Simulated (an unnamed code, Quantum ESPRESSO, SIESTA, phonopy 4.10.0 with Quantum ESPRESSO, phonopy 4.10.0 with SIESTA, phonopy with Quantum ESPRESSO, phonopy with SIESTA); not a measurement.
# CsNa (Pm-3m): converging finite-displacement phonons

Wanted: convergence of finite-displacement phonons of CsNa (Pm-3m).

Main program and level: Quantum ESPRESSO 7.5; DFT LDA, plane waves, GBRV ultrasoft pseudopotentials (first level).

The structure was built from a prototype and need not be the compound's stable phase.

### 1. Set-up

Symmetry: Pm-3m, No. 221, cubic system. The conventional cell has a = 4.494 Å, b = 4.494 Å, c = 4.494 Å, α = 90.00°, β = 90.00°, γ = 90.00°. Nearest to Cs lie 8 Na at 3.89 Å. Nearest to Na lie 8 Cs at 3.89 Å. Farther neighbours are not listed.

As a file:

```cif
data_structure
_symmetry_space_group_name_H-M 'P 1'
_symmetry_Int_Tables_number 1
_cell_length_a 4.4945
_cell_length_b 4.4945
_cell_length_c 4.4945
_cell_angle_alpha 90.000
_cell_angle_beta 90.000
_cell_angle_gamma 90.000
_cell_volume 90.79
loop_
_atom_site_label
_atom_site_type_symbol
_atom_site_fract_x
_atom_site_fract_y
_atom_site_fract_z
_atom_site_occupancy
Cs1 Cs 0.00000 0.00000 0.00000 1
Na2 Na 0.50000 0.50000 0.50000 1
```

### 2. A probe with smearing

A cheap run with smearing and empty bands tells whether the crystal has a gap, which sets the smearing width and the k meshes later on.

This step: DFT LDA, scalar-relativistic, plane waves, PAW; PAW set soft_1 (unnamed code).

File input.yaml:

```yaml
crystal:
  lattice:
    - [4.49449, 0.0, 0.0]
    - [0.0, 4.49449, 0.0]
    - [0.0, 0.0, 4.49449]
  atoms:
    - { symbol: Cs, position: [0.0, 0.0, 0.0] }
    - { symbol: Na, position: [0.5, 0.5, 0.5] }
kpoints:
  mp_grid: { grid: [4, 4, 4] }
hamiltonian:
  xc: lda
  pseudopotentials: { kind: paw, paw: { folder: soft_1 }, xc_functional: pbe }
scf:
  occupations: { method: gaussian, width: 0.1 }
output:
  forces: true
  stress: true
  eigenvalues: true
```

The run is started by

```bash
$ dft run input.yaml --threads 2 --pin off --max-ram 5120MiB --backend cpu --events-out ev --progress --plain --runs-dir out
```

Numbers of over 12 decimals in the logs are rounded to 6 here.

The program printed:

```text
Engine: dft, aarch64-unknown-linux-gnu
Pseudopotentials: kind: paw
Pseudopotential: Cs, paw, valence charge 9, recommended cutoff 420 eV (normal), soft_1/Cs.paw
Pseudopotential: Na, paw, valence charge 9, recommended cutoff 420 eV (normal), soft_1/Na.paw
Functional definition: SPW92
  exchange = slater_x
  correlation = pw_c
Crystal: 2 atoms, lattice volume = 90.791 Å³
Basis set: ecut = 420 eV, 1791 PW (Γ)
Bands: 13, of which v1, the nominal top of the filled ones, is band 9 counted from 1 (8 counted from 0)
Symmetry: 48 space group operations
Space group: Pm-3m (ITA 221), of the structure as read, at distance tolerance 4.5e-5 Å
k-points: 10 of 64
Non-local potential: Cs, projectors of the file, l = 0: 3, l = 1: 2, l = 2: 2, l = 3: 2
Non-local potential: Na, projectors of the file, l = 0: 3, l = 1: 2, l = 2: 1
PAW form: soft (Blöchl's): semilocal exchange-correlation on the pseudo side does not see the compensation charge
[...]
E_ewald      = -944.422480
  E_core_change = 0.411450  (= ΣΔE_core)
  E_smearing   = -0.004343  (= −TS)
  E_closure    = -0.000000  (closes the sum)
  Σ components = -6971.395926   (vs F -6971.395926, Δ=0.00e0)
--- Forces (eV/Å), atoms counted from 1 ---
  atom   1  Cs    -0.00000000     0.00000000     0.00000000
  atom   2  Na     0.00000000    -0.00000000     0.00000000
  max |Σ_I F_I| component: 7.31e-29 eV/Å
--- Stress (GPa, compression-positive) ---
        1.678721      -0.000000       0.000000
        0.000000       1.678721       0.000000
        0.000000       0.000000       1.678721
  P = ⅓ Tr σ = 1.6787 GPa (16.787 kbar)
--- Band table (eV; the first three rows and the last of 10) ---
  k-point 0: bands = [... 5 lower, -5.5070, -5.5070, -5.5070, 1.8094, 5.5975, 5.5975, 9.3980, 9.3980]
  k-point 1: bands = [... 5 lower, -5.7698, -5.4837, -5.4837, 2.4847, 5.5413, 5.9157, 7.9567, 7.9567]
  k-point 2: bands = [... 5 lower, -6.0080, -5.4600, -5.4600, 3.7807, 4.3057, 6.3881, 7.3239, 7.3239]
  k-point 9: bands = [... 5 lower, -5.8459, -5.8459, -5.8459, 4.7576, 4.7576, 4.7576, 6.8435, 9.2423]
[key lines of the parts left out:]
SCF converged after 6 iterations
Free energy (F): -6971.395926 eV
Fermi energy:    4.294442 eV
```

Run time: 0.94 s. Hardware: 2 threads of Arm Neoverse V2, shared host; peak memory 0.28 GiB; 1.3 s of CPU time.

Numbers from this step:

```yaml
pressure: 1.679 GPa
volume_per_atom: 45.40 Å³
gap_on_the_k_mesh: 0 eV
```

No gap opens on this mesh, so smearing is kept; the start stands at 1.7 GPa.

### 3. Relaxing the cell, Quantum ESPRESSO LDA

A level has its own equilibrium cell, which is sought here; levels that aren't relaxed below take the first one's cell. Plane waves with GBRV ultrasoft potentials: the basis doesn't move with the atoms and converges with the cutoff.

This step: DFT LDA, plane waves, GBRV ultrasoft pseudopotentials (Quantum ESPRESSO 7.5).

File relax.py:

```python
import os
import numpy as np
from ase.io import read, write
from ase.calculators.espresso import Espresso, EspressoProfile
from ase.constraints import FixSymmetry
from ase.optimize import BFGS
from ase.filters import FrechetCellFilter

def calculator(label):
    return Espresso(profile=EspressoProfile(command='mpirun -n 2 pw.x -nk 2', pseudo_dir=os.path.abspath('pseudo')), directory=label,
                    pseudopotentials={'Cs': 'Cs.upf', 'Na': 'Na.upf'}, kpts=(10, 10, 10),
                    input_data=dict(ecutwfc=61.0, ecutrho=366.0, occupations='smearing', smearing='fd', degauss=0.00735, conv_thr=1e-10,
                                    mixing_beta=0.7, electron_maxstep=200, tprnfor=True, tstress=True))

atoms = read('POSCAR')
atoms.set_constraint(FixSymmetry(atoms, symprec=1e-3))
atoms.calc = calculator('relax')
opt = BFGS(FrechetCellFilter(atoms), trajectory='relax.traj')
if not opt.run(fmax=0.002, steps=80):
    raise RuntimeError('relaxation not converged')
print('cell', atoms.cell.cellpar().round(4), 'volume per atom', round(atoms.get_volume() / len(atoms), 4))
```

File POSCAR:

```
Cs Na
 1.0000000000000000
     4.4944899999999999    0.0000000000000000    0.0000000000000000
     0.0000000000000000    4.4944899999999999    0.0000000000000000
     0.0000000000000000    0.0000000000000000    4.4944899999999999
 Cs  Na 
   1   1
Direct
  0.0000000000000000  0.0000000000000000  0.0000000000000000
  0.5000000000000000  0.5000000000000000  0.5000000000000000
```

The run is started by

```bash
$ python relax.py
```

The program printed:

```text
[clock times left out]
Step          Energy          fmax
BFGS:    0    -2151.747346        0.517542
BFGS:    1    -2151.758589        0.493011
BFGS:    2    -2151.878789        0.057987
BFGS:    3    -2151.881001        0.009061
BFGS:    4    -2151.881070        0.000327
cell [ 4.9164  4.9164  4.9164 90.     90.     90.    ] volume per atom 59.4182
```

Relaxation path:

```
step  energy less that of the first step (eV)  volume (Å³)
   1                                   0.0000        90.79
   2                                  -0.0112        91.80
   3                                  -0.1314       114.72
   4                                  -0.1337       118.18
   5                                  -0.1337       118.84
```

| conventional cell, symmetrised | before | after | change |
| --- | --- | --- | --- |
| a (Å) | 4.494 | 4.916 | +9.4 % |
| b (Å) | 4.494 | 4.916 | +9.4 % |
| c (Å) | 4.494 | 4.916 | +9.4 % |
| volume (Å³/atom) | 45.40 | 59.42 | +30.9 % |

Final coordinates:

```xyz
2
Lattice="4.9164 0.0000 0.0000 0.0000 4.9164 0.0000 0.0000 0.0000 4.9164" Properties=species:S:1:pos:R:3 pbc="T T T"
Cs    0.0000    0.0000    0.0000
Na    2.4582    2.4582    2.4582
```

Numbers from this step:

```
volume per atom : 59.42 Å³
```

The cutoff is raised for this step, since the stress converges more slowly than the forces and a low one would shrink the cell.

### 4. Displaced cells, Quantum ESPRESSO LDA (own cell)

At the zone centre all cells move alike, so single atoms of the unit cell are moved, by 0.02 Å along the few directions that symmetry leaves unlike. A plane-wave run of another program serves as the yardstick of the series.

File forces.py:

```python
import os
import numpy as np
from ase.io import read, write
from ase.calculators.espresso import Espresso, EspressoProfile
from glob import glob

def calculator(label):
    return Espresso(profile=EspressoProfile(command='mpirun -n 2 pw.x -nk 2', pseudo_dir=os.path.abspath('pseudo')), directory=label,
                    pseudopotentials={'Cs': 'Cs.upf', 'Na': 'Na.upf'}, kpts=(10, 10, 10),
                    input_data=dict(ecutwfc=45.0, ecutrho=270.0, occupations='smearing', smearing='fd', degauss=0.00735, conv_thr=1e-10,
                                    mixing_beta=0.7, electron_maxstep=200, tprnfor=True, tstress=False))

forces = []
for name in sorted(glob('POSCAR-*')):
    atoms = read(name, format='vasp')
    atoms.calc = calculator(name.replace('POSCAR', 'disp'))
    forces.append(atoms.get_forces())
    print(name, 'energy', round(atoms.get_potential_energy(), 6), 'eV  largest force', round(float(abs(forces[-1]).max()), 5), 'eV/A', flush=True)
np.save('forces.npy', np.array(forces))
```

File POSCAR:

```
Cs Na
 1.0000000000000000
     4.9164284000000009    0.0000000000000000    0.0000000000000000
     0.0000000000000000    4.9164284000000009    0.0000000000000000
     0.0000000000000000    0.0000000000000000    4.9164284000000009
 Cs  Na 
   1   1
Direct
  0.0000000000000000  0.0000000000000000  0.0000000000000000
  0.5000000000000000  0.5000000000000000  0.5000000000000000
```

File displace.py:

```python
import phonopy
from phonopy.interface.calculator import read_crystal_structure, write_supercells_with_displacements

cell, info = read_crystal_structure('POSCAR', interface_mode='vasp')
ph = phonopy.Phonopy(cell, supercell_matrix=[1, 1, 1], primitive_matrix='P')
ph.generate_displacements(distance=0.02)
write_supercells_with_displacements('vasp', ph.supercell, ph.supercells_with_displacements)
ph.save('phonopy_disp.yaml')
print(len(ph.supercells_with_displacements), 'displaced supercells of', len(ph.supercell), 'atoms')
```

The run is started by

```bash
$ python displace.py
$ python forces.py
```

The program printed:

```text
POSCAR-001 energy -2151.878751 eV  largest force 0.01052 eV/A
POSCAR-002 energy -2151.878811 eV  largest force 0.01043 eV/A
```

The largest force component is 0.011 eV/Å. The forces are taken at 45 Ry, well under the cutoff of the relaxation, so they carry a larger basis error.

### 5. From forces to phonons, Quantum ESPRESSO LDA (own cell)

Forces over shifts give the constants, symmetry fills in the rest, and the drift of the forces is removed so that the acoustic modes vanish at Γ.

File phonons.py:

```python
import numpy as np
import phonopy

ph = phonopy.load('phonopy_disp.yaml', produce_fc=False, is_nac=False)
f = np.load('forces.npy')
ph.forces = f - f.mean(axis=1, keepdims=True)
ph.produce_force_constants()
ph.symmetrize_force_constants()
ph.run_qpoints([[0, 0, 0]])
print('THz', np.round(ph.qpoints.frequencies[0], 3))
ph.set_irreps([0, 0, 0], degeneracy_tolerance=0.05)
ph.show_irreps()
```

The run is started by

```bash
$ python phonons.py
```

The program printed:

```text
THz [0.    0.    0.    2.555 2.555 2.555]

-------------------------------
  Irreducible representations
-------------------------------
q-point: [0. 0. 0.]
Point group: m-3m
Point group at q-point: m-3m

Original rotation matrices:

     1         2         3         4         5         6
 --------  --------  --------  --------  --------  --------
  1  0  0  -1  0  0   0 -1  0   0  1  0  -1  0  0   1  0  0
  0  1  0   0 -1  0   1  0  0  -1  0  0   0 -1  0   0  1  0
  0  0  1   0  0 -1   0  0  1   0  0 -1   0  0  1   0  0 -1

     7         8         9        10        11        12
 --------  --------  --------  --------  --------  --------
  0  1  0   0 -1  0   1  0  0  -1  0  0   0 -1  0   0  1  0
 -1  0  0   1  0  0   0 -1  0   0  1  0  -1  0  0   1  0  0
  0  0  1   0  0 -1   0  0 -1   0  0  1   0  0 -1   0  0  1

    13        14        15        16        17        18
 --------  --------  --------  --------  --------  --------
 -1  0  0   1  0  0   0  1  0   0 -1  0   0  0  1   0  0 -1
  0  1  0   0 -1  0   1  0  0  -1  0  0   1  0  0  -1  0  0
  0  0 -1   0  0  1   0  0 -1   0  0  1   0  1  0   0 -1  0

    19        20        21        22        23        24
 --------  --------  --------  --------  --------  --------
  0  0  1   0  0 -1   0  0  1   0  0 -1   0  0  1   0  0 -1
  0 -1  0   0  1  0  -1  0  0   1  0  0   0  1  0   0 -1  0
  1  0  0  -1  0  0   0 -1  0   0  1  0  -1  0  0   1  0  0

    25        26        27        28        29        30
 --------  --------  --------  --------  --------  --------
  0  0 -1   0  0  1   0  0 -1   0  0  1   0  0 -1   0  0  1
  1  0  0  -1  0  0   0 -1  0   0  1  0  -1  0  0   1  0  0
  0 -1  0   0  1  0  -1  0  0   1  0  0   0  1  0   0 -1  0

    31        32        33        34        35        36
 --------  --------  --------  --------  --------  --------
  0  0 -1   0  0  1   0  1  0   0 -1  0   1  0  0  -1  0  0
[...]
37        38        39        40        41        42
 --------  --------  --------  --------  --------  --------
[...]
43        44        45        46        47        48
 --------  --------  --------  --------  --------  --------
[...]
Transformation matrix:

 1.000  0.000  0.000
 0.000  1.000  0.000
 0.000  0.000  1.000

Rotation matrices after transformation matrix:

     E         i        C4        S4       C4^2       sgh
 --------  --------  --------  --------  --------  --------
[...]
C4        S4       C4^2       sgh       C2        sgd
 --------  --------  --------  --------  --------  --------
[...]
C4^2       sgh       C2        sgd       C3        S6
 --------  --------  --------  --------  --------  --------
[...]
C2        sgd       C3        S6        C4        S4
 --------  --------  --------  --------  --------  --------
[...]
C3        S6        C2        sgd       C3        S6
 --------  --------  --------  --------  --------  --------
[...]
C4        S4        C3        S6        C4        S4
 --------  --------  --------  --------  --------  --------
[...]
0  1  0   0 -1  0   0  0  1   0  0 -1   0  0  1   0  0 -1
  1  0  0  -1  0  0   1  0  0  -1  0  0   0 -1  0   0  1  0

    C3        S6        C2        sgd       C3        S6
 --------  --------  --------  --------  --------  --------
  0 -1  0   0  1  0  -1  0  0   1  0  0   0 -1  0   0  1  0
  0  0  1   0  0 -1   0  0  1   0  0 -1   0  0 -1   0  0  1
 -1  0  0   1  0  0   0  1  0   0 -1  0   1  0  0  -1  0  0

    C2        sgd       C3        S6        C4        S4
 --------  --------  --------  --------  --------  --------
 -1  0  0   1  0  0   0  1  0   0 -1  0   1  0  0  -1  0  0
  0  0 -1   0  0  1   0  0 -1   0  0  1   0  0 -1   0  0  1
  0 -1  0   0  1  0  -1  0  0   1  0  0   0  1  0   0 -1  0

Character table:

  1 (  -0.000): T1u
    ( 3,   0.0) ( 3, 180.0) ( 1,   0.0) ( 1, 180.0) ( 1, 180.0) ( 1,   0.0)
    ( 1,   0.0) ( 1, 180.0) ( 1, 180.0) ( 1,   0.0) ( 1, 180.0) ( 1,   0.0)
    ( 1, 180.0) ( 1,   0.0) ( 1, 180.0) ( 1,   0.0) ( 0,   0.0) ( 0,   0.0)
    ( 1, 180.0) ( 1,   0.0) ( 0,   0.0) ( 0,   0.0) ( 1,   0.0) ( 1, 180.0)
    ( 0,   0.0) ( 0,   0.0) ( 1, 180.0) ( 1,   0.0) ( 0,   0.0) ( 0,   0.0)
    ( 1,   0.0) ( 1, 180.0) ( 0,   0.0) ( 0,   0.0) ( 1,   0.0) ( 1, 180.0)
    ( 0,   0.0) ( 0,   0.0) ( 1, 180.0) ( 1,   0.0) ( 0,   0.0) ( 0,   0.0)
    ( 1, 180.0) ( 1,   0.0) ( 0,   0.0) ( 0,   0.0) ( 1,   0.0) ( 1, 180.0)

  4 (   2.555): T1u
    ( 3,   0.0) ( 3, 180.0) ( 1,   0.0) ( 1, 180.0) ( 1, 180.0) ( 1,   0.0)
    ( 1,   0.0) ( 1, 180.0) ( 1, 180.0) ( 1,   0.0) ( 1, 180.0) ( 1,   0.0)
    ( 1, 180.0) ( 1,   0.0) ( 1, 180.0) ( 1,   0.0) ( 0,   0.0) ( 0,   0.0)
    ( 1, 180.0) ( 1,   0.0) ( 0,   0.0) ( 0,   0.0) ( 1,   0.0) ( 1, 180.0)
    ( 0,   0.0) ( 0,   0.0) ( 1, 180.0) ( 1,   0.0) ( 0,   0.0) ( 0,   0.0)
    ( 1,   0.0) ( 1, 180.0) ( 0,   0.0) ( 0,   0.0) ( 1,   0.0) ( 1, 180.0)
    ( 0,   0.0) ( 0,   0.0) ( 1, 180.0) ( 1,   0.0) ( 0,   0.0) ( 0,   0.0)
    ( 1, 180.0) ( 1,   0.0) ( 0,   0.0) ( 0,   0.0) ( 1,   0.0) ( 1, 180.0)
```

Numbers from this step:

| Property | Result |
| --- | --- |
| highest optical zone-centre mode (no LO-TO term) | 85.23 cm⁻¹ |
| lowest optical zone-centre mode | 85.23 cm⁻¹ |

No LO-TO term; unit eigenvectors of the mass-weighted matrix. The modes at Γ (shares of kinetic energy by element, %):

```
mode  frequency (cm⁻¹)  symmetry  Cs %  Na %
   1               0.0       T1u    85    15
   2               0.0       T1u    85    15
   3               0.0       T1u    85    15
   4              85.2       T1u    15    85
   5              85.2       T1u    15    85
   6              85.2       T1u    15    85
```

Displacements in mode 6 (85.2 cm⁻¹), the largest set to 1:
```
Cs1 -0.17  0.00  0.00
Na2  1.00  0.00  0.00
```

The lowest optical mode at Γ lies at 85 cm⁻¹.

### 6. Displaced cells, basis TZP

Each added shell lets the density follow the moving atom better, at a higher cost. Strictly confined atomic orbitals (TZP) keep the basis small; forces then carry an error of the basis and a ripple from the real-space grid.

This step: DFT LDA, numerical atomic orbitals (TZP), PseudoDojo norm-conserving pseudopotentials converted to PSML (SIESTA 5.4.2).

File forces.py:

```python
import os
import numpy as np
from ase.io import read, write
from ase.units import Rydberg
from ase.calculators.siesta import Siesta
from ase.calculators.siesta.parameters import Species
from glob import glob

def calculator(label):
    return Siesta(label='siesta', directory=label, command='mpirun -n 2 siesta < PREFIX.fdf > PREFIX.out', xc='PW92', basis_set='TZP',
                  energy_shift=0.005 * Rydberg, mesh_cutoff=800 * Rydberg, spin='non-polarized', pseudo_path=os.path.abspath('pseudo'), symlink_pseudos=True,
                  species=[Species(symbol=e, basis_set='TZP', pseudopotential=e + '.psml') for e in ['Cs', 'Na']],
                  fdf_arguments={'kgrid.MonkhorstPack': ['8 0 0 0.0', '0 8 0 0.0', '0 0 8 0.0'], 'SCF.DM.Tolerance': 1e-6, 'MaxSCFIterations': 200, 'SCF.MustConverge': True,
                                 'ElectronicTemperature': '0.1 eV', 'SCF.Mixer.Weight': 0.2, 'SCF.Mixer.History': 8, 'Diag.ParallelOverK': True,
                                 'Grid.CellSampling': ['0.5 0.5 0.0', '0.5 0.0 0.5', '0.0 0.5 0.5']})

forces = []
for name in sorted(glob('POSCAR-*')):
    atoms = read(name, format='vasp')
    atoms.calc = calculator(name.replace('POSCAR', 'disp'))
    forces.append(atoms.get_forces())
    print(name, 'energy', round(atoms.get_potential_energy(), 6), 'eV  largest force', round(float(abs(forces[-1]).max()), 5), 'eV/A', flush=True)
np.save('forces.npy', np.array(forces))
```

POSCAR is that of step 4.

displace.py is that of step 4.

The run is started by

```bash
$ python displace.py
$ python forces.py
```

The program printed:

```text
POSCAR-001 energy -1878.103641 eV  largest force 0.01445 eV/A
POSCAR-002 energy -1878.10364 eV  largest force 0.01445 eV/A
```

The largest force component is 0.014 eV/Å.

### 7. From forces to phonons, basis TZP

phonons.py is that of step 5.

The run is started by

```bash
$ python phonons.py
```

The program printed:

```text
THz [-0.     0.     0.     3.001  3.001  3.001]

-------------------------------
  Irreducible representations
-------------------------------
q-point: [0. 0. 0.]
Point group: m-3m
Point group at q-point: m-3m

Original rotation matrices:

     1         2         3         4         5         6
 --------  --------  --------  --------  --------  --------
  1  0  0  -1  0  0   0 -1  0   0  1  0  -1  0  0   1  0  0
  0  1  0   0 -1  0   1  0  0  -1  0  0   0 -1  0   0  1  0
  0  0  1   0  0 -1   0  0  1   0  0 -1   0  0  1   0  0 -1

     7         8         9        10        11        12
 --------  --------  --------  --------  --------  --------
[...]
13        14        15        16        17        18
 --------  --------  --------  --------  --------  --------
[...]
37        38        39        40        41        42
[...]
43        44        45        46        47        48
[...]
Transformation matrix:

 1.000  0.000  0.000
 0.000  1.000  0.000
 0.000  0.000  1.000

[...]
C4        S4       C4^2       sgh       C2        sgd
[...]
C4^2       sgh       C2        sgd       C3        S6
[...]
C2        sgd       C3        S6        C4        S4
[...]
C3        S6        C2        sgd       C3        S6
[...]
C4        S4        C3        S6        C4        S4
[...]
C3        S6        C2        sgd       C3        S6
 --------  --------  --------  --------  --------  --------
[...]
C2        sgd       C3        S6        C4        S4
 --------  --------  --------  --------  --------  --------
[...]
0  0 -1   0  0  1   0  0 -1   0  0  1   0  0 -1   0  0  1
  0 -1  0   0  1  0  -1  0  0   1  0  0   0  1  0   0 -1  0

Character table:

  1 (  -0.000): T1u
    ( 3,   0.0) ( 3, 180.0) ( 1,   0.0) ( 1, 180.0) ( 1, 180.0) ( 1,   0.0)
    ( 1,   0.0) ( 1, 180.0) ( 1, 180.0) ( 1,   0.0) ( 1, 180.0) ( 1,   0.0)
    ( 1, 180.0) ( 1,   0.0) ( 1, 180.0) ( 1,   0.0) ( 0,   0.0) ( 0,   0.0)
[...]
4 (   3.001): T1u
[...]
( 0,   0.0) ( 0,   0.0) ( 1, 180.0) ( 1,   0.0) ( 0,   0.0) ( 0,   0.0)
    ( 1, 180.0) ( 1,   0.0) ( 0,   0.0) ( 0,   0.0) ( 1,   0.0) ( 1, 180.0)
```

The highest optical mode goes from 85 cm⁻¹ in the first run to 100 cm⁻¹ in the same cell.

(Part 1 of 3 ends here.)

[Host names and launcher messages were left out of these logs when they were recorded.]

[Logs are printed without paths, hosts, clocks, repeated set-up lines and the standing remarks that a program may print on its own settings, such as how far it seeks lower states.]

[Hosts, paths, dates, database ids (printed as entryN), source tags and the programs' standing remarks are cut or masked in the printed files.]
